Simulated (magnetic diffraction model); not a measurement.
# Solving a magnetic structure from powder neutron data: TmTiSb2

Space group P4/nmm (no. 129, origin choice 1), a = 4.3240 Å, c = 9.7440 Å.

| site | atom | x | y | z |
| --- | --- | --- | --- | --- |
| 2c | Tm | 1/2 | 0 | 0.2571 |
| 2c | Sb | 1/2 | 0 | 0.6330 |
| 2a | Sb | 0 | 0 | 0 |
| 2b | Ti | 0 | 0 | 1/2 |

The compound is invented for this exercise: a known structure type with other elements, its cell scaled to their sizes and not relaxed.

Only Tm is taken to order (form factors of Tm3+); orders and moment sizes are assumed, and not adapted to the symmetry. Radiation: neutrons of λ = 4.2 Å, 5° to 100°; isotropic B of 0.12 Å² (Tm), 0.14 Å² (Sb) and 0.19 Å² (Ti). The intensities are simulated: I ∝ L Σ (|F_N|² + |F_M⊥|²) for unpolarised neutrons, with F_M = 2.695 fm/μB × Σ f(s) S exp(2πi Q·r) exp(−B s²) at Q = H ± k (one set where k and −k are equivalent), only the part normal to Q counting and L = 1/(sin²θ cos θ). For collinear order S is the moment m, which repeats by lattice and centring translations R with the sign exp(−2πi k·R). Form factors are spin-only for 3d ions and dipole or tabulated for f ions, scattering lengths are Sears's of 1992, and absorption is left out. A label names one of the reflections at its angle. The strongest nuclear line in the range is 100, and lines under 0.2 are left out.

Above the ordering temperature:

```tsv
2θ (°)	index	I
24.89	(0 0 1)	28.8
51.07	(0 0 2)	9.5
64.19	(1 0 1)	7.6
80.56	(0 0 3)	34.5
80.98	(1 0 2)	15.9
86.76	(1 1 0)	34.0
92.08	(1 1 1)	100.0
```

Below it (cell unchanged):

| 2θ (°) | I |
| --- | --- |
| 24.89 | 392.0 |
| 51.07 | 10.2 |
| 58.11 | 74.1 |
| 64.19 | 7.9 |
| 80.56 | 78.3 |
| 80.98 | 142.4 |
| 86.76 | 34.0 |
| 92.08 | 182.6 |

**Question.** Find the propagation vector, then choose among these models:
A. collinear moments along [010], 6.6 μB on Tm; signs + at (1/2, 0, 0.2571), − at (0, 1/2, 0.7429)
B. collinear moments along [110], 6.6 μB on Tm; signs + at (1/2, 0, 0.2571), + at (0, 1/2, 0.7429)
C. collinear moments along [010], 6.6 μB on Tm; signs + at (1/2, 0, 0.2571), + at (0, 1/2, 0.7429)
D. collinear moments along [110], 6.6 μB on Tm; signs + at (1/2, 0, 0.2571), − at (0, 1/2, 0.7429)

No line moves, and magnetic intensity falls on nuclear lines such as the one at 24.89°; new lines at (1 0 0) have whole indices that obey the lattice centring, at places with no nuclear intensity to speak of, so the magnetic cell equals the chemical primitive cell: k = 0.

Magnetic intensity, observed (below minus above) and for each model:

| 2θ (°) | index | observed | A | B | C | D |
| --- | --- | --- | --- | --- | --- | --- |
| 24.89 | (0 0 1) | 363.2 | 363.2 | 0.7 | 0.7 | 363.2 |
| 51.07 | (0 0 2) | 0.7 | 0.7 | 92.3 | 92.3 | 0.7 |
| 58.11 | (1 0 0) | 74.1 | 74.1 | <0.2 | <0.2 | 74.1 |
| 64.19 | (1 0 1) | 0.3 | 0.3 | 145.8 | 145.8 | 0.3 |
| 80.56 | (0 0 3) | 43.8 | 43.8 | 0.8 | 0.8 | 43.8 |
| 80.98 | (1 0 2) | 126.5 | 126.5 | 1.0 | 1.0 | 126.5 |
| 86.76 | (1 1 0) | <0.2 | <0.2 | 40.6 | 40.6 | <0.2 |
| 92.08 | (1 1 1) | 82.6 | 82.6 | 0.2 | 0.2 | 82.6 |

Models A and D match alike on every line, so these data can't choose among them (such ties are often domains of one structure).

The structure used: k = (0 0 0), collinear moments along [010], 6.6 μB on Tm; signs + at (1/2, 0, 0.2571), − at (0, 1/2, 0.7429).

[Logs are printed without paths, hosts, clocks, repeated set-up lines and the standing remarks that a program may print on its own settings, such as how far it seeks lower states.]
